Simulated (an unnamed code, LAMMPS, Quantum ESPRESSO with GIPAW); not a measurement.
# Si4Al6Mg3Na6O23: predicting 27Al, 25Mg and 29Si parameters site by site

The model is an aluminosilicate glass of 42 atoms, Si4Al6Mg3Na6O23, relaxed by DFT.

```xyz
42
Lattice="8.5904 0.2260 0.0704 0.2260 8.3404 0.2667 0.0704 0.2667 7.9500" Properties=species:S:1:pos:R:3 pbc="T T T"
Si    8.0778    5.0213    6.2796
Si    8.0299    4.0347    3.3127
Si    2.2717    7.9348    3.8754
Si    6.4854    0.9725    0.5396
Al    5.7917    0.7822    5.5930
Al    5.1117    6.0347    6.1852
Al    7.7077    0.5553    2.7346
Al    5.0070    3.5213    4.1444
Al    2.1830    2.5271    4.2482
Al    2.3287    5.3637    5.9631
Mg    3.5674    1.5895    1.6974
Mg    3.7622    3.1664    7.0044
Mg    0.5899    2.7791    0.5477
Na    2.1348    5.2753    2.5748
Na    6.3506    3.9082    0.8093
Na    5.3630    7.1621    3.5076
Na    3.0602    8.5746    7.1388
Na   -0.1069    1.4540    5.6042
Na    8.0198    6.6149    0.5817
O     6.9189    0.7083    7.0030
O    -0.0208    4.4264    1.8137
O     2.0352    0.8118    4.7563
O     0.7650    5.7162    6.7480
O     8.0871    5.0730    4.6132
O     8.1831    3.5468    6.9272
O     6.7052    5.6975    6.9252
O     0.8706    7.8428    3.0186
O     6.4873    3.5058    3.1378
O     3.4748    8.1978    2.8101
O     5.1463    1.9112    0.5329
O     2.3622    2.0397    0.2449
O     2.4378    6.4847    4.6129
O     3.5362    2.9852    3.1508
O     6.7140    8.0355    1.8779
O     4.9673    5.1886    4.6530
O     7.7737    1.7319    1.3028
O     4.9194    7.7729    6.0301
O     0.5304    2.6084    3.5668
O     6.8624    0.6645    4.2269
O     3.7320    5.3330    7.1228
O     2.3583    3.6533    5.5519
O     4.9566    2.3720    5.5336
```

Atoms are numbered through the whole cell, in this order.

| atom | surroundings | further | mean bond (Å) | bridge angle (°) |
| --- | --- | --- | --- | --- |
| Si1 | Q3 | next 2 Al, 1 Si | 1.652 | 128 |
| Si2 | Q3 | next 2 Al, 1 Si | 1.652 | 137 |
| Si3 | Q3 | next 3 Al | 1.645 | 138 |
| Si4 | Q3 | next 2 Al (a shared edge) | 1.650 | 103 |
| Al5 | Al[4] | next 3 Al, 1 Si | 1.773 | 139 |
| Al6 | Al[4] | next 3 Al, 1 Si | 1.778 | 126 |
| Al7 | Al[4] | next 1 Al, 2 Si (a shared edge) | 1.795 | 123 |
| Al8 | Al[4] | next 3 Al, 1 Si | 1.798 | 127 |
| Al9 | Al[4] | next 2 Al, 2 Si | 1.779 | 127 |
| Al10 | Al[4] | next 2 Al, 2 Si | 1.781 | 130 |
| Mg11 | Mg[4] | - | 1.974 | - |
| Mg12 | Mg[5] | - | 2.116 | - |
| Mg13 | Mg[4] | - | 2.026 | - |

**Question.** What NMR parameters does DFT with PBE give for these sites (GIPAW shieldings, PAW field gradients)?

To turn shieldings into shifts, lines fitted to measured solids are used. 27Al: δ = (560.1 − σ) / 0.902, zero at aqueous Al3+, fitted to 7 measured sites in Al2O3, Al2PO4(OH)3, Al2SiO5, AlOOH, AlPO4 and Na2Al2B2O7, with a scatter of 4.0 ppm (standard error over the points kept); 29Si: δ = (307.6 − σ) / 1.246, zero at TMS, fitted to 11 measured sites in Al2Si2O5(OH)4, Al2SiO5, BaSiO3, Li2Si2O5, LiAlSi2O6, Mg3Si4O10(OH)2, Na2Si2O5, SiO2 and SrLi2SiO4 and others, with a scatter of 1.4 ppm (standard error over the points kept). Those crystals were relaxed in atoms and cell by the unnamed code on the PAW set used for this model (soft_1). The σ that goes into the lines is σ_iso plus the shape term of a spherical sample, 7.6 ppm here. No line is used for 25Mg: fewer than four measured compounds were at hand. The silicon line rests on four-coordinate oxides alone. Of the shifts, some of 27Al (fitted from 12.6 to 70.3 ppm) lie beyond the fitted range, where the error can exceed the scatter.

σ_iso holds no macroscopic shape term. C_Q is for 27Al and 25Mg.

| atom | σ_iso (ppm) | span (ppm) | δ_iso (ppm) | C_Q (MHz) | η_Q |
| --- | --- | --- | --- | --- | --- |
| Si1 | 397.8 | 54.7 | -78.5 | - | - |
| Si2 | 400.0 | 65.1 | -80.3 | - | - |
| Si3 | 400.4 | 44.2 | -80.6 | - | - |
| Si4 | 387.8 | 69.8 | -70.5 | - | - |
| Al5 | 483.5 | 44.5 | 76.4 | -5.56 | 0.74 |
| Al6 | 477.6 | 32.5 | 83.0 | -5.45 | 0.42 |
| Al7 | 494.0 | 107.0 | 64.7 | 14.84 | 0.46 |
| Al8 | 485.5 | 34.3 | 74.2 | -6.96 | 0.60 |
| Al9 | 478.6 | 34.6 | 81.9 | 7.08 | 0.93 |
| Al10 | 484.7 | 24.2 | 75.1 | -5.31 | 0.81 |
| Mg11 | 512.0 | 36.9 | - | -8.49 | 0.76 |
| Mg12 | 534.6 | 72.4 | - | -10.00 | 0.81 |
| Mg13 | 531.3 | 79.6 | - | -13.22 | 0.45 |

A cell this small, quenched at 100 K/ps, samples local units but gives no reliable shares of them. Strain and the lack of motion tend to raise the couplings of tetrahedral and modifier sites above measured ones. In tests on four oxide crystals this set-up gave field gradients 4 to 9 % above those of a second PAW code at oxygen, and 6 % below at Al in corundum. The response used a single k-point, (¼, ¼, ¼). In tests on three oxide cells of about 25 atoms that left errors of 1 to 3.5 ppm on Si and Al, under 1 ppm on B, Li and H and 5 to 12 ppm on O (r.m.s., against a shifted 2×2×2 mesh); other nuclei were not tested. Spans missed by up to 10 ppm on Si and Al and by tens of ppm on O, so none are given for anions.

Measured cost of this study's runs, whether or not they are used above (PBE, Na6Mg3Al6Si4O23, 42 atoms), on shared hosts:

| program | run | k-mesh | cutoff | hardware | wall time |
| --- | --- | --- | --- | --- | --- |
| unnamed code | SCF and fields at the nuclei | 2×2×2 | 420 eV | 4 threads of Arm Neoverse V1 | 31 s |

Each time is that of one step. Some steps read the files of earlier runs, which need not all be listed here.

[Logs are printed without paths, hosts, clocks, repeated set-up lines and the standing remarks that a program may print on its own settings, such as how far it seeks lower states.]

[Hosts, paths, dates, database ids (printed as entryN), source tags and the programs' standing remarks are cut or masked in the printed files.]

[Where a shifted k mesh is named, it is that of the shielding runs; field gradients and relaxations by the unnamed code can have run on the unshifted mesh.]

[This study's Quantum ESPRESSO runs used a patched development version (8.0dev).]
